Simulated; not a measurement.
**LiSc (built on the sites of a database entry of ScCu): phonon inputs changed**

Which inputs matter for the phonons of LiSc (built on the sites of a database entry of ScCu), and which break the run?

Program: an electronic-structure code. Level of theory: DFT PBEsol, scalar-relativistic, plane waves, PAW. Results are calculated unless marked as measured.

Most raw output is cut from this account.

The structure was built from a prototype and need not be the compound's stable phase.

## 1. The starting structure

The structure is cubic, space group Pm-3m (No. 221). The conventional cell has a = 3.451 Å, b = 3.451 Å, c = 3.451 Å, α = 90.00°, β = 90.00°, γ = 90.00°. Sc has 8 Li at 2.99 Å nearest. Nearest to Li lie 8 Sc at 2.99 Å. Farther neighbours are not listed.

Structure file:

```cif
data_structure
_symmetry_space_group_name_H-M 'Pm-3m'
_symmetry_Int_Tables_number 221
_cell_length_a 3.4508
_cell_length_b 3.4508
_cell_length_c 3.4508
_cell_angle_alpha 90.000
_cell_angle_beta 90.000
_cell_angle_gamma 90.000
_cell_volume 41.09
loop_
_atom_site_label
_atom_site_type_symbol
_atom_site_symmetry_multiplicity
_atom_site_Wyckoff_symbol
_atom_site_fract_x
_atom_site_fract_y
_atom_site_fract_z
_atom_site_occupancy
Sc1 Sc 1 b 0.50000 0.50000 0.50000 1
Li1 Li 1 a 0.00000 0.00000 0.00000 1
```

## 2. Modes at Γ

The cell comes from relaxations at this level that are not shown. The zone centre comes first: it holds the modes that light can see, as far as symmetry allows. No field response is asked, since the mesh shows no gap.

The input, input.yaml:

```yaml
crystal:
  lattice:
    - [3.4508347799, 0.0, 0.0]
    - [0.0, 3.4508347799, 0.0]
    - [0.0, 0.0, 3.4508347799]
  atoms:
    - { symbol: Sc, position: [0.5, 0.5, 0.5] }
    - { symbol: Li, position: [0.0, 0.0, 0.0] }
kpoints:
  mp_grid: { grid: [12, 12, 12] }
hamiltonian:
  xc: pbesol
scf:
  occupations: { method: methfessel_paxton, width: 0.15 }
output:
  eigenvalues: true
phonons:
  method: dfpt
```

Launch:

```bash
$ dft run input.yaml --threads 4 --pin off --max-ram 7168MiB --backend cpu --events-out ev --progress --plain --runs-dir out
```

It took 6.4 s on 4 threads of Arm Neoverse V2, shared host; peak memory 0.57 GiB.

Numbers from this step:

- volume per atom: 20.55 Å³
- gap on the k-mesh: 0 eV
- sum-rule residual before enforcement: 1.49e-4 eV/Å²
- point group: m-3m
- highest optical mode at the zone centre (no LO-TO term): 365.9 cm⁻¹
- lowest optical zone-centre mode: 365.9 cm⁻¹

Patterns of degenerate modes are one choice out of their space. Modes at Γ, with each element's share of the kinetic energy:

```
mode  frequency (cm⁻¹)  symmetry  Sc %  Li %
   1               0.0  acoustic    87    13
   2               0.0  acoustic    87    13
   3               0.0  acoustic    87    13
   4             365.9       T1u    13    87
   5             365.9       T1u    13    87
   6             365.9       T1u    13    87
```

Displacements in mode 5 (365.9 cm⁻¹), the largest set to 1:
```
Sc1  0.00 -0.15  0.00
Li2  0.00  1.00  0.00
```

Before it was imposed, the acoustic sum rule was missed by 1.5e-4 eV/Å². Small misses are needed for a sound result but don't prove that mesh and cutoff are converged. The lowest optical mode is real, 366 cm⁻¹.

## 3. Response at finite wavevector

Stability and thermal properties need the whole zone. Linear response on a 4×4×4 q mesh gives force constants as far as a supercell of that size would.

Edit input.yaml of step 2 so:

```diff
@@ -18 +18,8 @@
   method: dfpt
+  qmesh: [4, 4, 4]
+  temperatures: { t_max: 1000, t_step: 50 }
+  qpath:
+    path:
+      - [[0.0, 0.0, 0.0], [0.0, 0.5, 0.0], [0.5, 0.5, 0.0], [0.0, 0.0, 0.0], [0.5, 0.5, 0.5], [0.0, 0.5, 0.0]]
+      - [[0.5, 0.5, 0.5], [0.5, 0.5, 0.0]]
+    npoints: 10
```

Elapsed: 2.9 min, on 4 threads; peak memory 1.4 GiB; 11 min of CPU time.

This step gave:

| Item | Value |
| --- | --- |
| sum-rule residual before enforcement | 1.63e-4 eV/Å² |
| lowest frequency on the path | 0 cm⁻¹ |
| highest frequency on the path or at a solved wavevector | 368.2 cm⁻¹ |
| mean frequency | 223.1 cm⁻¹ |
| Debye temperature (second moment) | 465 K |
| logarithmic mean frequency | 190 cm⁻¹ |
| lowest mode on the q mesh (acoustic modes at Γ apart) | 67.7 cm⁻¹ |
| zero-point energy per atom | 41.5 meV |
| heat capacity at 300 K | 22.26 J/(mol atoms K) |
| vibrational entropy at 300 K | 28.69 J/(mol atoms K) |
| edges of the widest gap between branches, on path and mesh | 185.7, 296 cm⁻¹ |

Frequencies (cm⁻¹) solved at each irreducible wavevector; negative means imaginary. Frequencies by wavevector, by row:

```
q in reciprocal lattice units  star  mode 1  mode 2  mode 3  mode 4  mode 5  mode 6
                        0 0 0     1       0       0       0   365.9   365.9   365.9
                     0 0 0.25     6    85.8    85.8   101.6   347.7   358.5   358.5
                     0 0 -0.5     3     113     126     126   312.4   348.2   348.2
                  0 0.25 0.25    12    67.7    98.7   134.1   336.7   341.6   358.3
                  0 0.25 -0.5    12   102.4   103.1   108.4   318.8   329.4   358.4
                  0 -0.5 -0.5     3    88.9    88.9    93.6   308.1   308.1   368.2
               0.25 0.25 0.25     8     112   118.2   118.2   332.8   332.8   344.5
               0.25 0.25 -0.5    12    93.1   125.3   154.6   309.4   326.6   340.2
               0.25 -0.5 -0.5     6   143.4   143.8   143.8   299.8   299.8   336.6
               -0.5 -0.5 -0.5     1   185.7   185.7   185.7     296     296     296
```

Symmetry leaves 10 wavevectors to solve. The lowest mode among them, the acoustic zeros apart, lies at q = (0, 0.25, 0.25) and is real, 67.7 cm⁻¹.

## 4. Test: field response on

The change under test: field response on. The response to a static field needs a gap. Against the base run the input also has no q mesh and a cap on SCF iterations.

input.yaml, the sections that differ from step 3:

```yaml
scf:
  occupations: { method: methfessel_paxton, width: 0.15 }
  max_iter: 90
phonons:
  method: dfpt
  dielectric: true
  rigid_motions: translations
# crystal, kpoints, hamiltonian, output: as in step 3
```

Wall time 1.6 s (4 threads); peak memory 0.37 GiB.

The run ended with an error after its SCF cycle had converged; no result of it is taken.

The fault put into the input: a field response asked of a metal.

## 5. Test: a typed displacement of 0.08 Å

The change under test: a typed displacement of 0.08 Å. A short step drowns in force noise and a long one picks up anharmonic terms. Against the base run the input also has finite displacements, to which this key belongs, in place of linear response, in a 2×2×2 supercell.

input.yaml, the sections that differ from step 4:

```yaml
scf:
  occupations: { method: methfessel_paxton, width: 0.15 }
phonons:
  method: fd
  supercell: [2, 2, 2]
  temperatures: { t_max: 1000, t_step: 50 }
  qpath:
    path:
      - [[0.0, 0.0, 0.0], [0.0, 0.5, 0.0], [0.5, 0.5, 0.0], [0.0, 0.0, 0.0], [0.5, 0.5, 0.5], [0.0, 0.5, 0.0]]
      - [[0.5, 0.5, 0.5], [0.5, 0.5, 0.0]]
    npoints: 10
  amplitude: 0.08
# crystal, kpoints, hamiltonian, output: as in step 4
```

Wall time 60 s (4 threads); peak memory 1.4 GiB.

The run was cut off at the time limit after its SCF cycle had converged; no result of it is taken.

The program's message: “Warning: RAYON”

## 6. Test: a typed displacement of 0.0005 Å

The change under test: a typed displacement of 0.0005 Å. A short step drowns in force noise and a long one picks up anharmonic terms. Against the base run the input also has finite displacements, to which this key belongs, in place of linear response, in a 2×2×2 supercell.

Edit input.yaml of step 5 so:

```diff
@@ -25,2 +25,2 @@
     npoints: 10
-  amplitude: 0.08
+  amplitude: 0.0005
```

It took 41 s on 4 threads; peak memory 1.4 GiB; 2.6 min of CPU time.

Numbers from this step:

```yaml
atoms_in_the_supercell: 16
sum_rule_residual_before_enforcement: 1.08e-4 eV/Å²
mean_frequency: 221.5 cm⁻¹
debye_temperature_second_moment: 462 K
logarithmic_mean_frequency: 188.1 cm⁻¹
zero_point_energy_per_atom: 41.18 meV
heat_capacity_at_300_k: 22.30 J/(mol atoms K)
vibrational_entropy_at_300_k: 28.92 J/(mol atoms K)
```

Patterns of degenerate modes are one choice out of their space. The modes at Γ (shares of kinetic energy by element, %):

(Unchanged from step 2.)

With finite displacements and a typed displacement of 0.0005 Å in place of linear response, the modes at Γ move by less than 0.1 cm⁻¹.

## 7. Results

- highest optical mode at the zone centre (no LO-TO term), base: 366 cm⁻¹
- lowest optical zone-centre mode, base: 366 cm⁻¹
- highest optical mode at the zone centre (no LO-TO term), a typed displacement of 0.0005 Å: 366 cm⁻¹
- lowest optical zone-centre mode, a typed displacement of 0.0005 Å: 366 cm⁻¹

With field response on the run ended with an error: a field response asked of a metal. With a typed displacement of 0.08 Å the run was stopped at its time limit after 60 s, which says nothing on the setting. With finite displacements and a typed displacement of 0.0005 Å in place of linear response, the modes at Γ move by less than 0.1 cm⁻¹. With no gap, or one that is small against the smearing, the frequencies hang on the k mesh and the smearing, most of all near Kohn anomalies. The starting cell was built on a prototype and not taken from a measurement, so the phase need not exist. These are harmonic frequencies at zero temperature: anharmonic shifts, linewidths and thermal expansion are left out.

[Logs are printed without paths, hosts, clocks, repeated set-up lines and the standing remarks that a program may print on its own settings, such as how far it seeks lower states.]

[Hosts, paths, dates, database ids (printed as entryN), source tags and the programs' standing remarks are cut or masked in the printed files.]
